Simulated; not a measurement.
## CsPbCl3 (model cell, started as cubic perovskite with Pb in the octahedra), mode at Γ of 17.4i cm⁻¹, pattern of space group no. 15: energy from the parent against largest atomic shift, fitted and tested on a withheld row

System: CsPbCl3 (model cell, started as cubic perovskite with Pb in the octahedra), mode at Γ of 17.4i cm⁻¹, pattern of space group no. 15, 2 Cs, 2 Pb and 6 Cl in the cell. Cell as run: a = 7.914, b = 7.914, c = 7.914 Å, angles 121.2, 121.2, 88.0°, 10 atoms. From the study “CsPbCl3 in I4/mcm, a phase reached by a soft mode: following an unstable mode”.

Method: DFT PBEsol, scalar-relativistic, plane waves, PAW; PAW set soft_1. Settings shared by all rows: cutoff 420 eV, 6×6×6 k-mesh. How so shallow a well moves with the k mesh was not tested. Of the 2 patterns followed to their end from this parent, this one ends 0.0704 meV/atom above the lowest, C2/m. Another end point lies within 1 meV/atom; how such a difference moves with mesh and cutoff was not tested. Each path keeps the symmetry of its pattern, so a lower phase may lie along a pattern not tried. Spin-orbit coupling is left out, which can matter for the heavy elements here. The starting cell was built on a prototype and not taken from a measurement, so the phase need not exist.

Results; the value marked ? is withheld:

```tsv
largest atomic shift (Å)	energy from the parent (meV/atom)
0	0.000
0.04	-0.015
0.08	-0.052
0.14	-0.096
0.22	?
0.32	1.706
0.45	9.322
```

Q: Choose a law, fit it, and give the withheld energy from the parent (largest atomic shift = 0.22 Å).

**Law.** Measured from the parent, where it is zero, the energy is expanded in even powers of the amplitude, as for a mode whose two signs are alike. In symbols, E = c2 u² + c4 u⁴ + c6 u⁶, with energy from the parent in meV/atom.

**Fit.** Least squares on 5 rows gives c2 = -9.64226, c4 = 238.357 and c6 = 180.694.

```tsv
largest atomic shift (Å)	computed	fit	computed − fit
0.04	-0.015	-0.0148	-0.0002
0.08	-0.052	-0.0519	-0.0001
0.14	-0.096	-0.0961	0.0001
0.32	1.706	1.7060	0.0000
0.45	9.322	9.3220	0.0000
```

The quadratic term is negative, so the parent is unstable along this mode; the fit's minimum lies at u = 0.141 Å, 0.0961 meV/atom down.

**Prediction.** At largest atomic shift = 0.22 Å the law predicts 0.1122 meV/atom. The computed value is 0.113 meV/atom, 0.0008 above the prediction. The row lies between fitted rows, so this is an interpolation.

Measured cost of this study's runs, whether or not they are used above (PBEsol, CsPbCl3, cutoff 420 eV), all on 4 threads of Intel Xeon Platinum 8375C at 2.90GHz (Ice Lake), shared host:

| run | atoms | k-mesh | q-mesh | runs | wall time |
| --- | --- | --- | --- | --- | --- |
| SCF | 5 | 4×4×4 | – | 1 | 2.8 s |
| cell relaxation | 5 | 6×6×6 | – | 2 | 4 to 7.4 s each |
| DFPT phonons | 5 | 6×6×6 | – | 1 | 96 s |
| cell relaxation | 5 | 8×8×8 | – | 1 | 4.7 s |
| DFPT phonons | 5 | 8×8×8 | – | 1 | 2.8 min |
| DFPT phonons | 5 | 8×8×8 | 2×2×2 | 1 | 5.5 min |
| SCF | 10 | 6×6×6 | – | 39 | 5.8 to 27 s each |
| cell relaxation | 10 | 6×6×6 | – | 8 | 20 s to 1.7 min each |
| DFPT phonons | 10 | 6×6×6 | – | 2 | 14 to 17 min each |

[Logs are printed without paths, hosts, clocks, repeated set-up lines and the standing remarks that a program may print on its own settings, such as how far it seeks lower states.]

[Hosts, paths, dates, database ids (printed as entryN), source tags and the programs' standing remarks are cut or masked in the printed files.]
